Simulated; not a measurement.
# W2CO2 monolayer: following an unstable mode, part 2 of 2

Aim: this structure of W2CO2 monolayer is to be tested for unstable modes, and one is followed downhill.

DFT PBE, scalar-relativistic, plane waves, PAW.

So far, highest frequency on the path or at a solved wavevector (cm⁻¹): step 2 (phonons on a q mesh) 788. Also lowest frequency on the path (cm⁻¹): step 2 -133.

## (6) Relaxing from the distorted cell

Starting from the lowest point found, all atoms and the cell are let go, so that strain and other modes of the same symmetry can join in.

Contents of input.yaml:

```yaml
crystal:
  lattice:
    - [3.112564471, 0.0, 0.0]
    - [0.0, 5.3911198055, 0.0]
    - [0.0, 0.0, 32.6]
  atoms:
    - { symbol: C, position: [-0.0257022789, 0.0, 0.3067484663] }
    - { symbol: C, position: [0.5257022789, 0.5, 0.3067484663] }
    - { symbol: W, position: [0.0227705809, 0.3333333333, 0.3406255946] }
    - { symbol: W, position: [0.4772294191, 0.8333333333, 0.3406255946] }
    - { symbol: W, position: [0.4772294191, 0.1666666667, 0.2728713379] }
    - { symbol: W, position: [0.0227705809, 0.6666666667, 0.2728713379] }
    - { symbol: O, position: [0.5087592079, 0.1666666667, 0.3754018262] }
    - { symbol: O, position: [-0.0087592079, 0.6666666667, 0.3754018262] }
    - { symbol: O, position: [-0.0087592079, 0.3333333333, 0.2380951064] }
    - { symbol: O, position: [0.5087592079, 0.8333333333, 0.2380951064] }
  periodic: [true, true, false]
kpoints:
  mp_grid: { grid: [12, 8, 1] }
hamiltonian:
  xc: pbe
scf:
  occupations: { method: methfessel_paxton, width: 0.15 }
output:
  forces: true
  stress: true
  eigenvalues: true
  write_density: true
  write_potential: true
  elf: true
  volumetric_format: npy
relax:
  adjacent_minimum: "off"
  f_tol: 0.002
  max_steps: 120
  cell: { stress_2d_tol: 0.005 }
```

Launch:

```sh
$ dft run input.yaml --threads 8 --pin off --max-ram 14336MiB --backend cpu --events-out ev --progress --plain --runs-dir out
```

Numbers of over 12 decimals in the logs are rounded to 6 here.

The program printed:

```text
[...]
Crystal: 10 atoms, lattice volume = 547.035 Å³
Basis set: ecut = 420 eV, 10697 PW (Γ), exchange–correlation on 48×80×450 points (8 copies of the dense FFT grid, shifted against one another)
Bands: 54, of which v1, the nominal top of the filled ones, is band 44 counted from 1 (43 counted from 0)
Symmetry: 4 space group operations
[...]
k-points: 35 of 96
[...]
SCF iter   1: F=—  HF=-44309.625006 eV  |F-HF|=—  |Δ(HF+E_count)|=         —  Δρ=5.24e-3  dr2=1.42e-1  ethr=1.77e-3  ⟨swp⟩=12.7  Hψ=13455  notcnv=0
[...]
SCF iter  10: F=-44309.614633 eV  HF=-44309.614633 eV  |F-HF|=7.28e-12  |Δ(HF+E_count)|=  7.93e-10  S|Δr|=    0.00e0  Δρ=6.21e-8  dr2=1.25e-11  ethr=1.00e-12  ⟨swp⟩=11.8  Hψ=17321  notcnv=0
SCF 1 converged in 10 iterations: F = -44309.614633 eV  dr2 = 1.25e-11
[...]
relax step   1: F+E_penalty+E_count = -44309.61463328 eV  Δ(F+E_penalty+E_count) = +0.000e0 eV  max|allowed force component| = 1.689e-1 eV/Å  Δτ_max = 0.0000 Å  P = +0.179 N/m  Ω = 547.035 Å³  fix = [c, alpha, beta]  reactions: c +0.000 N/m; alpha +0.000 N/m/rad  (10 SCF iters, dr2 threshold 1.00e-7 eV, accepted)
[... from here on, the SCF cycles and remarks between the steps are left out ...]
relax step   2: F+E_penalty+E_count = -44309.62615695 eV  Δ(F+E_penalty+E_count) = -1.152e-2 eV  max|allowed force component| = 1.079e-1 eV/Å  Δτ_max = 0.0129 Å  P = +0.018 N/m  Ω = 547.953 Å³  energy of the carried Pulay correction = -6.950e-4 eV  fix = [c, alpha, beta]  reactions: c +0.000 N/m; alpha +0.000 N/m/rad  (5 SCF iters, dr2 threshold 1.00e-6 eV, accepted)
relax step   3: F+E_penalty+E_count = -44309.64320836 eV  Δ(F+E_penalty+E_count) = -1.705e-2 eV  max|allowed force component| = 3.015e-1 eV/Å  Δτ_max = 0.0685 Å  P = -0.259 N/m  Ω = 550.176 Å³  energy of the carried Pulay correction = -2.372e-3 eV  fix = [c, alpha, beta]  reactions: c +0.000 N/m; alpha +0.000 N/m/rad  (6 SCF iters, dr2 threshold 8.85e-7 eV, accepted)
relax step   4: F+E_penalty+E_count = -44309.66231133 eV  Δ(F+E_penalty+E_count) = -1.910e-2 eV  max|allowed force component| = 2.081e-1 eV/Å  Δτ_max = 0.0231 Å  P = +0.333 N/m  Ω = 549.687 Å³  energy of the carried Pulay correction = -2.004e-3 eV  fix = [c, alpha, beta]  reactions: c +0.000 N/m; alpha +0.000 N/m/rad  (5 SCF iters, dr2 threshold 1.00e-6 eV, accepted)
relax step   5: F+E_penalty+E_count = -44309.67763070 eV  Δ(F+E_penalty+E_count) = -1.532e-2 eV  max|allowed force component| = 1.196e-1 eV/Å  Δτ_max = 0.0194 Å  P = +0.225 N/m  Ω = 551.048 Å³  energy of the carried Pulay correction = -3.028e-3 eV  fix = [c, alpha, beta]  reactions: c +0.000 N/m; alpha +0.000 N/m/rad  (5 SCF iters, dr2 threshold 1.00e-6 eV, accepted)
relax step   6: F+E_penalty+E_count = -44309.68041997 eV  Δ(F+E_penalty+E_count) = -2.789e-3 eV  max|allowed force component| = 1.045e-1 eV/Å  Δτ_max = 0.0192 Å  P = -0.167 N/m  Ω = 550.640 Å³  energy of the carried Pulay correction = -2.721e-3 eV  fix = [c, alpha, beta]  reactions: c -0.000 N/m; alpha +0.000 N/m/rad  (6 SCF iters, dr2 threshold 8.94e-7 eV, accepted)
relax step   7: F+E_penalty+E_count = -44309.68121090 eV  Δ(F+E_penalty+E_count) = -7.909e-4 eV  max|allowed force component| = 2.588e-2 eV/Å  Δτ_max = 0.0126 Å  P = -0.158 N/m  Ω = 551.592 Å³  energy of the carried Pulay correction = -3.436e-3 eV  fix = [c, alpha, beta]  reactions: c -0.000 N/m; alpha +0.000 N/m/rad  (6 SCF iters, dr2 threshold 6.83e-7 eV, accepted)
relax step   8: F+E_penalty+E_count = -44309.68221728 eV  Δ(F+E_penalty+E_count) = -1.006e-3 eV  max|allowed force component| = 1.703e-2 eV/Å  Δτ_max = 0.0041 Å  P = +0.238 N/m  Ω = 550.483 Å³  energy of the carried Pulay correction = -2.603e-3 eV  fix = [c, alpha, beta]  reactions: c +0.000 N/m; alpha -0.000 N/m/rad  (5 SCF iters, dr2 threshold 4.19e-8 eV, accepted)
relax step   9: F+E_penalty+E_count = -44309.68193838 eV  Δ(F+E_penalty+E_count) = +2.789e-4 eV  max|allowed force component| = 3.492e-3 eV/Å  Δτ_max = 0.0007 Å  P = -0.016 N/m  Ω = 551.045 Å³  energy of the carried Pulay correction = -3.026e-3 eV  fix = [c, alpha, beta]  reactions: c -0.000 N/m; alpha +0.000 N/m/rad  (4 SCF iters, dr2 threshold 7.93e-8 eV, accepted)
relax step  10: F+E_penalty+E_count = -44309.68192979 eV  Δ(F+E_penalty+E_count) = +8.594e-6 eV  max|allowed force component| = 3.296e-3 eV/Å  Δτ_max = 0.0006 Å  P = -0.003 N/m  Ω = 551.059 Å³  energy of the carried Pulay correction = -3.036e-3 eV  fix = [c, alpha, beta]  reactions: c +0.000 N/m; alpha +0.000 N/m/rad  (5 SCF iters, dr2 threshold 7.62e-10 eV, accepted)
relax step  11: F+E_penalty+E_count = -44309.68192819 eV  Δ(F+E_penalty+E_count) = +1.599e-6 eV  max|allowed force component| = 3.196e-3 eV/Å  Δτ_max = 0.0004 Å  P = +0.001 N/m  Ω = 551.065 Å³  energy of the carried Pulay correction = -3.040e-3 eV  fix = [c, alpha, beta]  reactions: c -0.000 N/m; alpha -0.000 N/m/rad  (5 SCF iters, dr2 threshold 6.79e-10 eV, accepted)
[...]
relax step  14: F+E_penalty+E_count = -44309.69201188 eV  Δ(F+E_penalty+E_count) = -2.432e-4 eV  max|allowed force component| = 7.054e-3 eV/Å  Δτ_max = 0.0017 Å  P = +0.024 N/m  Ω = 551.290 Å³  energy of the carried Pulay correction = -1.760e-4 eV  fix = [c, alpha, beta]  reactions: c +0.000 N/m; alpha +0.000 N/m/rad  (4 SCF iters, dr2 threshold 9.11e-8 eV, accepted)
relax step  15: F+E_penalty+E_count = -44309.69191375 eV  Δ(F+E_penalty+E_count) = +9.813e-5 eV  max|allowed force component| = 1.287e-2 eV/Å  Δτ_max = 0.0049 Å  P = -0.020 N/m  Ω = 551.530 Å³  energy of the carried Pulay correction = -3.606e-4 eV  fix = [c, alpha, beta]  reactions: c +0.000 N/m; alpha +0.000 N/m/rad  (5 SCF iters, dr2 threshold 1.43e-8 eV, accepted)
relax step  16: F+E_penalty+E_count = -44309.69208031 eV  Δ(F+E_penalty+E_count) = -1.666e-4 eV  max|allowed force component| = 3.331e-3 eV/Å  Δτ_max = 0.0020 Å  P = +0.024 N/m  Ω = 551.411 Å³  energy of the carried Pulay correction = -2.728e-4 eV  fix = [c, alpha, beta]  reactions: c +0.000 N/m; alpha -0.000 N/m/rad  (5 SCF iters, dr2 threshold 1.03e-8 eV, accepted)
relax step  17: F+E_penalty+E_count = -44309.69199411 eV  Δ(F+E_penalty+E_count) = +8.619e-5 eV  max|allowed force component| = 1.240e-3 eV/Å  Δτ_max = 0.0005 Å  P = -0.011 N/m  Ω = 551.530 Å³  energy of the carried Pulay correction = -3.608e-4 eV  fix = [c, alpha, beta]  reactions: c -0.000 N/m; alpha +0.000 N/m/rad  (5 SCF iters, dr2 threshold 1.51e-9 eV, accepted)
relax step  18: F+E_penalty+E_count = -44309.69203807 eV  Δ(F+E_penalty+E_count) = -4.395e-5 eV  max|allowed force component| = 4.880e-4 eV/Å  Δτ_max = 0.0003 Å  P = +0.001 N/m  Ω = 551.474 Å³  energy of the carried Pulay correction = -3.189e-4 eV  fix = [c, alpha, beta]  reactions: c +0.000 N/m; alpha -0.000 N/m/rad  (5 SCF iters, dr2 threshold 2.26e-10 eV, accepted)
relax step  19: F+E_penalty+E_count = -44309.69240354 eV  Δ(F+E_penalty+E_count) = -3.655e-4 eV  max|allowed force component| = 5.538e-4 eV/Å  Δτ_max = 0.0000 Å  P = +0.002 N/m  Ω = 551.474 Å³  fix = [c, alpha, beta]  reactions: c +0.000 N/m; alpha +0.000 N/m/rad  stress off target by 1.46e-2 N/m on what of the cell is left free  SCF on the basis re-selected at this cell (its energy is not comparable with the rows above)  (8 SCF iters)
relax step  20: F+E_penalty+E_count = -44309.69239727 eV  Δ(F+E_penalty+E_count) = +6.275e-6 eV  max|allowed force component| = 3.174e-4 eV/Å  Δτ_max = 0.0003 Å  P = +0.001 N/m  Ω = 551.484 Å³  energy of the carried Pulay correction = -8.885e-6 eV  fix = [c, alpha, beta]  reactions: c +0.000 N/m; alpha -0.000 N/m/rad  (5 SCF iters, dr2 threshold 2.55e-10 eV, accepted)
relax step  21: F+E_penalty+E_count = -44309.69242068 eV  Δ(F+E_penalty+E_count) = -2.342e-5 eV  max|allowed force component| = 3.154e-4 eV/Å  Δτ_max = 0.0000 Å  P = +0.001 N/m  Ω = 551.484 Å³  fix = [c, alpha, beta]  reactions: c +0.000 N/m; alpha +0.000 N/m/rad  stress off target by 3.05e-3 N/m on what of the cell is left free  SCF on the basis re-selected at this cell (its energy is not comparable with the rows above)  (7 SCF iters)
[...]
WARN: The output density's exchange-correlation potential varies sharply where the density is thin. Do not read a vacuum level from v_tot or v_xc, or from such a field of the output density. On a cell that repeats whose density bears no net charge and no dipole along the vacuum's axis use v_es (v_loc + v_h of the components); under efield.dipole_correction with no amplitude use v_es + v_field, which holds any externa [...]
SCF converged after 7 iterations
[...]
Free energy (F): -44309.692421 eV
[...]
Internal energy: -44309.692459 eV  (E = F + TS)
E sigma→0 (E₀):  -44309.692430 eV
Entropy (-TS):   0.000039 eV (0.004 meV/atom)
Fermi energy:    -5.828328 eV
[...]
--- Forces (eV/Å), atoms counted from 1 ---
  atom   1  C     -0.00031544     0.00000000    -0.00000000
  atom   2  C      0.00031544     0.00000000     0.00000000
  atom   3  W     -0.00013458    -0.00011767    -0.00010517
  atom   4  W      0.00013458    -0.00011767    -0.00010517
  atom   5  W      0.00013458     0.00011767     0.00010517
  atom   6  W     -0.00013458     0.00011767     0.00010517
  atom   7  O     -0.00008673     0.00002338     0.00021197
  atom   8  O      0.00008673     0.00002338     0.00021197
  atom   9  O      0.00008673    -0.00002338    -0.00021197
  atom  10  O     -0.00008673    -0.00002338    -0.00021197
  max |Σ_I F_I| component: 0.00e0 eV/Å
--- 2D stress c σ (N/m, compression-positive) ---
        0.003049      -0.000000      -0.000000
       -0.000000      -0.000581      -0.000000
       -0.000000      -0.000000       0.000000
  P = ½ c Tr σ = 0.0012 N/m
--- Band table (eV; the first three rows and the last of 35) ---
  k-point 0: bands = [... 40 lower, -8.3713, -8.3023, -7.9125, -6.9231, -5.6492, -5.1955, -4.9424, -4.6532, ... 6 higher]
  k-point 1: bands = [... 40 lower, -8.4245, -7.9549, -7.7700, -6.9237, -5.6809, -5.0522, -4.8736, -4.7553, ... 6 higher]
  k-point 2: bands = [... 40 lower, -8.3920, -7.8191, -7.5310, -6.9284, -5.6572, -5.0319, -4.7312, -4.6859, ... 6 higher]
  k-point 34: bands = [... 40 lower, -8.3797, -8.3797, -5.7778, -5.7778, -4.8727, -4.8727, -4.5629, -4.5629, ... 6 higher]
--- Relaxed structure (18 steps of the walk, 18 accepted, 3 SCFs on fresh bases) ---
  F+E_penalty+E_count = -44309.69242068 eV   max|allowed force component| = 3.154e-4 eV/Å   (the final SCF, on the basis selected at the relaxed cell)
  cell:  # Å, volume = 551.4844 Å³
    - [3.244490, 0, 0]
    - [0, 5.213977, 0]
    - [0, 0, 32.6]
  atoms:
    - { symbol: C, position: [-0.042348, 0, 0.306748] }
    - { symbol: C, position: [0.542348, 0.5, 0.306748] }
    - { symbol: W, position: [0.042432, 0.338714, 0.340621] }
    - { symbol: W, position: [0.457568, 0.838714, 0.340621] }
    - { symbol: W, position: [0.457568, 0.161286, 0.272876] }
    - { symbol: W, position: [0.042432, 0.661286, 0.272876] }
    - { symbol: O, position: [0.517154, 0.173476, 0.374804] }
    - { symbol: O, position: [-0.017154, 0.673476, 0.374804] }
    - { symbol: O, position: [-0.017154, 0.326524, 0.238693] }
    - { symbol: O, position: [0.517154, 0.826524, 0.238693] }
```

It took 3.6 min on 8 threads of Arm Neoverse V2, shared host; peak memory 2.2 GiB.

The steps of the relaxation:

| step | energy less that of the first step (eV) | largest force component (eV/Å) | volume (Å³) |
| --- | --- | --- | --- |
| 1 | 0.0000 | 0.1689 | 547.03 |
| 2 | -0.0115 | 0.1079 | 547.95 |
| 3 | -0.0286 | 0.3015 | 550.18 |
| 4 | -0.0477 | 0.2081 | 549.69 |
| 5 | -0.0630 | 0.1196 | 551.05 |
| 6 | -0.0658 | 0.1045 | 550.64 |
| 7 | -0.0666 | 0.0259 | 551.59 |
| 8 | -0.0676 | 0.0170 | 550.48 |
| 9 | -0.0673 | 0.0035 | 551.05 |
| 10 | -0.0673 | 0.0033 | 551.06 |
| 11 | -0.0673 | 0.0032 | 551.06 |
| 12 | -0.0673 | 0.0004 | 551.06 |
| 13* | -0.0771 | 0.0006 | 551.06 |
| 14 | -0.0774 | 0.0071 | 551.29 |
| 15 | -0.0773 | 0.0129 | 551.53 |
| 16 | -0.0774 | 0.0033 | 551.41 |
| 17 | -0.0774 | 0.0012 | 551.53 |
| 18 | -0.0774 | 0.0005 | 551.47 |
| 19* | -0.0778 | 0.0006 | 551.47 |
| 20 | -0.0778 | 0.0003 | 551.48 |
| 21* | -0.0778 | 0.0003 | 551.48 |

Relaxation steps marked * repeat the geometry before them on a plane-wave basis chosen anew for their cell, so energy and pressure can jump there.

Forces are held to the 4 operations that the run works with; a distortion that breaks them can't arise in this run.

| cell as run | before | after | change |
| --- | --- | --- | --- |
| a (Å) | 3.113 | 3.244 | +4.2 % |
| b (Å) | 5.391 | 5.214 | -3.3 % |

The atoms that moved most (Å, along periodic axes as changes of fractional coordinates times the final cell, across vacuum about the mean position):

| atom | dx | dy | dz | length |
| --- | --- | --- | --- | --- |
| W3 | 0.064 | 0.028 | 0.000 | 0.070 |
| W6 | 0.064 | -0.028 | 0.000 | 0.070 |
| W5 | -0.064 | -0.028 | 0.000 | 0.070 |
| W4 | -0.064 | 0.028 | 0.000 | 0.070 |
| C2 | 0.054 | 0.000 | 0.000 | 0.054 |
| C1 | -0.054 | 0.000 | 0.000 | 0.054 |
| O8 | -0.027 | 0.036 | -0.019 | 0.049 |
| O10 | 0.027 | -0.036 | 0.019 | 0.049 |

Final coordinates:

```xyz
10
Lattice="3.2445 0.0000 0.0000 0.0000 5.2140 0.0000 0.0000 0.0000 32.6000" Properties=species:S:1:pos:R:3
C    -0.1374    0.0000   10.0000
C     1.7596    2.6070   10.0000
W     0.1377    1.7660   11.1043
W     1.4846    4.3730   11.1043
W     1.4846    0.8409    8.8957
W     0.1377    3.4479    8.8957
O     1.6779    0.9045   12.2186
O    -0.0557    3.5115   12.2186
O    -0.0557    1.7025    7.7814
O     1.6779    4.3095    7.7814
```

Numbers from this step:

```
area per atom : 1.692 Å²
```

Electrostatic potential energy in the bc plane at fractional x = 0.517, with atoms of C and W and O within 0.2 Å of it. With pseudopotentials it is smooth inside the atoms' cores, unlike the true potential.

Ten even steps from '_' (-46 eV) to '@' (0 eV), each cell a mean:
```
@@@@@@@@@@@@@@@@@@@@@@@@@@@@
@@@@@@@@@@@@@@@@@@@@@@@@@@@@
@@@@@@@@@@@@@@@@@@@@@@@@@@@@
@@@@@@@@@@@@@@@@@@@@@@@@@@@@
@@@@@@@@@@@@@@@@@@@@@@@@@@@@
@@@@@@@@@@@@@@@@@@@@@@@@@@@@
@@@@@@@@@@@@@@@@@@@@@@@@@@@@
@@@@@@@@@@@@@@@@@@@@@@@@@@@@
@@@@@@@@@@@@@@@@@@@@@@@@@@@@
@@@@@@@@@@@@@@@@@@@@@@@@@@@@
@@@@@@@@@@@@@@@@@@@@@@@@@@@@
@@@@@@@@@@@@@@@@@@@@@@@@@@@@
@@@@@@@@@@@@@@@@@@@@@@@@@@@@
@@@@@@@@@@@@@@@@@@@@@@@@@@@@
@@**==++%%@@@@@@@@@@@@%%%%@@
++++++++##%%%%%%%%++..____..
****++**##++....--**++====++
::______::**%%%%%%%%##******
%%%%%%%%%%@@@@@@@@@@++----##
@@@@@@@@@@@@@@@@@@@@@@@@@@@@
@@@@@@@@@@@@@@@@@@@@@@@@@@@@
@@@@@@@@@@@@@@@@@@@@@@@@@@@@
@@@@@@@@@@@@@@@@@@@@@@@@@@@@
@@@@@@@@@@@@@@@@@@@@@@@@@@@@
```
Columns run along b (5.2 Å; values clipped at the 3rd and 97th percentile), rows up along c (32.6 Å). Atoms in or near the plane, at fractional coordinates: C at (0.50, 0.31), W at (0.84, 0.34), W at (0.16, 0.27), O at (0.17, 0.37), O at (0.83, 0.24).

Valence density in the bc plane at fractional x = 0.517, with atoms of C and W and O within 0.2 Å of it. It is the smooth field of the valence electrons, not physical close to the nuclei.

Ten steps, logarithmic in the rise over the least value, from '_' (0.0 e/Å³) to '@' (4.4 e/Å³), each cell a mean:
```
____________________________
____________________________
____________________________
____________________________
____________________________
____________________________
____________________________
____________________________
____________________________
____________________________
____________________________
____________________________
____________________________
____________________________
==##@@%%++--..__......::::::
**##%%##++========++%%@@@@%%
++******++**######****####**
##@@@@@@##++========**####**
==------::......::==##@@@@**
____________________________
____________________________
____________________________
____________________________
____________________________
```
Columns run along b (5.2 Å), rows up along c (32.6 Å). Atoms in or near the plane, at fractional coordinates: C at (0.50, 0.31), W at (0.84, 0.34), W at (0.16, 0.27), O at (0.17, 0.37), O at (0.83, 0.24).

ELF in the bc plane at fractional x = 0.517, with atoms of C and W and O within 0.2 Å of it. It is the smooth field of the valence electrons, not physical close to the nuclei.

Ten even steps from '0' (0.00) to '9' (0.76), each cell a mean:
```
00000000000000
00000000000000
00000000000000
00000000000000
00000000000000
00000000000000
00000000000000
00000000000000
00000000000000
00000000000000
00000000000000
00000000000000
00000000000000
01110000000000
79998300000002
46665334336666
44435875874455
58685355445554
51110000179999
00000000002221
00000000000000
00000000000000
00000000000000
00000000000000
```
Columns run along b (5.2 Å), rows up along c (32.6 Å). Atoms in or near the plane, at fractional coordinates: C at (0.50, 0.31), W at (0.84, 0.34), W at (0.16, 0.27), O at (0.17, 0.37), O at (0.83, 0.24).

The distorted start has space group P2/c; the relaxation ends in P2/c.

## (7) The phases reached

The phases reached along the modes that were followed are set side by side.

Energies are those of the first relaxation, on the mesh of the frozen mode; space group, volume and gap are those of the last relaxation. Phases, by row:

| mode frozen in | space group | energy from parent (meV/atom) | volume (Å³/atom) | gap on mesh (eV) | lowest zone-centre optical mode (cm⁻¹) | largest shift (Å) |
| --- | --- | --- | --- | --- | --- | --- |
| parent | P-3m1 | 0 | 54.7 | 0 | – | – |
| q = (0, -0.5, 0), 90i cm⁻¹ | P2_1/m | -24.5 | 50.59 | 0 | – | 0.454 |
| q = (0, -0.5, 0), 82i cm⁻¹ | P2/c | -10.98 | 55.15 | 0 | – | 0.14 |

## (8) Results

```
unstable mode of the parent                                                      : q = (0, -0.5, 0), 82i cm⁻¹
depth at the lowest point sampled                                                : 3.25 meV/atom
largest atomic shift at that point                                               : 0.08 Å
space group reached (within 0.01 Å)                                              : P2/c
energy gained over the parent (first relaxation, on the mesh of the frozen mode) : 11.0 meV/atom
area per atom, phase reached                                                     : 1.69 Å²
```

In words: Along this mode the structure falls into P2/c, 11.0 meV/atom below the parent. At the parent's cell the well is 3.255 meV/atom deep on the steps tried, with its lowest point at a shift of 0.08 Å. Relaxing atoms and cell changes the gain by +7.72 meV/atom against the lowest step (energies at zero smearing). Most of the total comes from this relaxation. The modes of the phase reached were not computed on this path. Of the 2 patterns followed to their end from this parent, this one ends 13.5 meV/atom above the lowest, P2_1/m. Each path keeps the symmetry of its pattern, so a lower phase may lie along a pattern not tried. With no gap, or one that is small against the smearing, the frequencies hang on the k mesh and the smearing, most of all near Kohn anomalies. In a sheet or slab the interpolated bending branch near Γ is rough, since the rotational sum rule isn't imposed. Spin-orbit coupling is left out, which can matter for the heavy elements here. The starting cell was built on a prototype and not taken from a measurement.

[Logs are printed without paths, hosts, clocks, repeated set-up lines and the standing remarks that a program may print on its own settings, such as how far it seeks lower states.]

[Hosts, paths, dates, database ids (printed as entryN), source tags and the programs' standing remarks are cut or masked in the printed files.]
